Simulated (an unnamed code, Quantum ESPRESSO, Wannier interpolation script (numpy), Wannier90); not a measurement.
# 2H SnSSe monolayer: intrinsic spin Hall effect, part 3 of 3

How well does 2H SnSSe monolayer turn a charge current into a spin current?

Quantum ESPRESSO and Wannier90; PBE, plane waves, spinors with spin–orbit coupling; Wannier interpolation.

So far. Step 4 (SCF on spinors): The run, held to time reversal, converged; its Fermi energy lies at -0.36 eV on this program's zero.

## 10. Sums over the zone

Level of this step: Wannier interpolation of PBE plane-wave DFT on spinors with spin-orbit coupling, PseudoDojo norm-conserving fully relativistic potentials; rigid bands, intrinsic parts (Wannier interpolation script (numpy)).

The spin Berry curvature peaks sharply where spin–orbit coupling splits states near the Fermi energy, so the sum is repeated on finer meshes, and a temperature smooths the occupation step.

A script takes Wannier90's subspace and gauge as they are, with no iterations of its own, and reads the exact spin matrices. Pairs of states closer than 0.02 eV are damped in the spin and orbital sums (the key broadening serves the optics alone). Meshes are rounded to multiples of the Wannier mesh, and the results are averaged over the point group, which imposes its zeros and equalities. The cell holds 16.2 Å along the normal, vacuum included. Logs give S/cm of that cell; tables and results give the sheet's conductance, and components with a current or field along the normal have no meaning.

berry.in

```
seed = w
model = wannier90
reduce_mesh = true
fermi_energy = -0.31658
temperature = 100
threads = 4
meshes = 52 52 1  108 108 1  164 164 1
outer_window = -14.64 17.29
frozen_window = -14.64 2.76
broadening = 0.2
plane = -0.5 -0.5 -0.0  1 0 0  0 1 0
plane_points = 61
```

On the command line:

```console
python berry.py berry.in
```

The log of the run:

```text
Wannier interpolation of Berry-phase quantities

 bands 81, functions 24, k-points 16 (4 4 1), neighbours 8
 states in the outer window: 64 to 80; frozen: 18 to 20
 subspace: Omega_I = 27.5721 A^2 [...]; least singular value of the projections 5.12e-01; [...]; share on the trial orbitals 0.9463
 total spread 41.8964 A^2
   n      centre (A)                     spread (A^2)
   1    0.0000    0.0000    8.1802     1.8363
   2    0.0000    0.0000    8.1802     1.8363
   3    0.0000    0.0000    8.1789     2.1659
   4    0.0000    0.0000    8.1789     2.1659
   5    0.0000    0.2505    8.1554     2.6159
   6    0.0000    0.2505    8.1554     2.6159
[...]
sums are averaged over 12 operations of the point group (6 with time reversal)
 model ready after 0 s

 anomalous Hall conductivity at the Fermi level (S/cm)
   mesh            T = 0: yz          zx          xy    |  T: yz          zx          xy       seconds   points summed
   52   52    1          0.0         0.0         0.0  |         0.0         0.0         0.0       0.7      2704
  108  108    1          0.0         0.0         0.0  |         0.0         0.0         0.0       0.3      1200
  164  164    1          0.0         0.0         0.0  |         0.0         0.0         0.0       0.7      2576
 mesh 52 52 1: spin Hall z:xy x:yz y:zx      38.6       2.2       2.3; orbital    -143.1    -257.8    -234.4; Nernst   0.000   0.000   0.000
 mesh 108 108 1: spin Hall z:xy x:yz y:zx      38.6       2.2       2.3; orbital    -142.6    -257.7    -233.2; Nernst   0.000   0.000   0.000
 mesh 164 164 1: spin Hall z:xy x:yz y:zx      38.7       2.2       2.3; orbital    -142.6    -257.7    -233.2; Nernst   0.000   0.000   0.000
 largest part removed by the averaging on the shifted mesh 52 52 1 (noise of model and mesh): ahc 0, shc 1, ohc 2

 at the Fermi level, T = 100 K: states below 16.017, density of states 0.613 /eV a cell
[...]
plasma energies xx yy zz (eV):    0.521    0.521    0.000
[...]
spin Hall conductivity ((hbar/e) S/cm); rows current, columns field
   x         9.5        0.0        0.0
             0.0       -9.5        2.2
             0.0       -2.3        0.0
   y         0.0       -9.5       -2.2
            -9.5        0.0        0.0
             2.3        0.0        0.0
   z         0.0       38.7        0.0
           -38.7        0.0        0.0
             0.0        0.0        0.0
 orbital (atom-centred) Hall conductivity ((hbar/e) S/cm); rows current, columns field
   x        -2.3        0.0        0.0
             0.0        2.3     -257.7
             0.0      233.2        0.0
   y         0.0        2.3      257.7
             2.3        0.0        0.0
          -233.2        0.0        0.0
   z         0.0     -142.6        0.0
           142.6        0.0        0.0
             0.0        0.0        0.0
 Berry curvature dipole D_ab:   0.0000  -0.0002   0.0000   0.0002   0.0000   0.0000   0.0000   0.0000   0.0000

[...]
curvature map on 61 x 61 points: largest |Omega| x y z (A^2)        1.8        1.6        3.8

 done after 3 s
```

Elapsed: 3.4 s, on 4 threads of Arm Neoverse V2, shared host; peak memory 0.12 GiB.

The coarse mesh showed a gap, so the Fermi energy was left as typed; on the dense mesh the bands cross it and the electron count is off, so these sums are not taken as properties.

This step gave:

| Item | Value |
| --- | --- |
| least singular value of the projections | 0.5121 |
| miss along the path near the Fermi energy, r.m.s. | 0.011 eV |
| miss along the path near the Fermi energy, largest | 0.0336 eV |

## 11. Spin Hall conductivity by postw90

postw90 gives one component by its own formula, as a check of size and sign.

w.win

```
(the same file with)
berry = true
berry_task = shc
shc_method = qiao
berry_kmesh = 48 48 1
shc_alpha = 1
shc_beta = 2
shc_gamma = 3
kubo_adpt_smr = false
kubo_smr_fixed_en_width = 0.02
fermi_energy_min = -1.3166
fermi_energy_max = 0.6834
fermi_energy_step = 0.1
```

On the command line:

```console
OMP_NUM_THREADS=1 mpirun -n 4 postw90.x w > shc.out
```

The log of the run:

```text
[excerpt: banners, tables of k-points and intermediate centres left out]
                                    SYSTEM
                                    ------
                              Lattice Vectors (Ang)
                    a_1     3.706838  -0.000000   0.000000
                    a_2    -1.853419   3.210216   0.000000
                    a_3     0.000000   0.000000  16.250000
                   Unit Cell Volume:     193.37093  (Ang^3)
                        Reciprocal-Space Vectors (Ang^-1)
                    b_1     1.695026   0.978624  -0.000000
                    b_2     0.000000   1.957247  -0.000000
                    b_3    -0.000000  -0.000000   0.386658
 *----------------------------------------------------------------------------*
 |   Site       Fractional Coordinate          Cartesian Coordinate (Ang)     |
 +----------------------------------------------------------------------------+
 | sn   1   0.00000   0.00000   0.50328   |    0.00000   0.00000   8.17838    |
 | s    1   0.33333   0.66667   0.60112   |   -0.00000   2.14014   9.76813    |
 | se   1   0.33333   0.66667   0.39560   |   -0.00000   2.14014   6.42849    |
 *----------------------------------------------------------------------------*
 *-------------------------------- POSTW90 -----------------------------------*
 |  Number of Wannier Functions               :                24             |
 |  Number of electrons per state             :                 1             |
 |  Scissor shift applied to conduction bands :             0.000             |
 |  Number of valence bands                   :       not defined             |
 |  Fermi energy     :      21 steps from   -1.317 to    0.683 eV             |
 |  Output verbosity (1=low, 5=high)          :                 1             |
[... cut ...]
 | Completeness relation is fully satisfied [Eq. (B1), PRB 56, 12847 (1997)]  |
 +----------------------------------------------------------------------------+
 |                  b_k Vectors (Ang^-1) and Weights (Ang^2)                  |
 |                  ----------------------------------------                  |
 |            No.         b_k(x)      b_k(y)      b_k(z)        w_b           |
 |            ---        --------------------------------     --------        |
 +----------------------------------------------------------------------------+
 |                           b_k Directions (Ang^-1)                          |
 |                           -----------------------                          |
 |            No.           x           y           z                         |
 |            ---        --------------------------------                     |
 +----------------------------------------------------------------------------+
 Reading restart information from file w.chk :
 written on   at 22:08:46 ... done
 Reading overlaps from w.mmn in get_AA_R
 Computed and read Wannier centres different. This can happen for guiding_centres=T
 Reading spin matrices from w.spn in get_SS_R : Created
 Reading spin matrices from w.spn in get_SHC_R : Created
 Reading overlaps from w.mmn in get_SHC_R
 Properties calculated in module  b e r r y
   * Spin Hall Conductivity
     Qiao's SHC (Phys.Rev.B 98.214402)
     Fermi energy scan
 Calculation started
   k-points       wall      diff
 Interpolation grid: 48 48 1
 Using fixed smearing
       fixed smearing width    0.020 eV
 Output data files related to Spin Hall conductivity:
   * w-shc-fermiscan.dat
 All done: postw90 exiting
```

T = 0 K, mesh [48, 48, 1]. Table of spin Hall conductivity, z:xy by shift of the Fermi energy, zero at the Fermi energy typed for the model:

```tsv
shift of the Fermi energy (eV)	spin Hall conductivity, z:xy ((hbar/e) e²/h)
-1.000	0.853
-0.900	1.11
-0.800	1.29
-0.700	0.909
-0.600	0.59
-0.500	0.541
-0.400	0.516
-0.300	0.838
-0.200	0.891
-0.100	0.035
0.000	0.095
0.100	0.38
0.200	0.261
0.300	0.121
0.400	-0.236
0.500	-0.072
0.600	0.084
0.700	0.305
0.800	0.253
0.900	-0.189
1.000	-0.099
```

The scan is centred on the Fermi energy typed for the model. At zero temperature and on this coarse mesh it is a rough check.

## 12. Summary of results

```json
{
 "Hall conductivities": "none obtained"
}
```

**Reading.** No Hall value is taken from this chain: the electron count at the typed Fermi energy is off, as told above.

[Logs and program files are shortened in this print: banners, set-up blocks, solver, clock and traceback lines can be left out without a mark of their own.]

[Logs are printed without paths, hosts, clocks, repeated set-up lines and the standing remarks that a program may print on its own settings, such as how far it seeks lower states.]

[Hosts, paths, dates, database ids (printed as entryN), source tags and the programs' standing remarks are cut or masked in the printed files.]

[Where a cell is said to come from a database of computed structures, the database is the Materials Project.]

[Lattice constants of own cells that a recipe calls measured were typed without a cited source.]

[This study's Quantum ESPRESSO runs used version 7.5.]
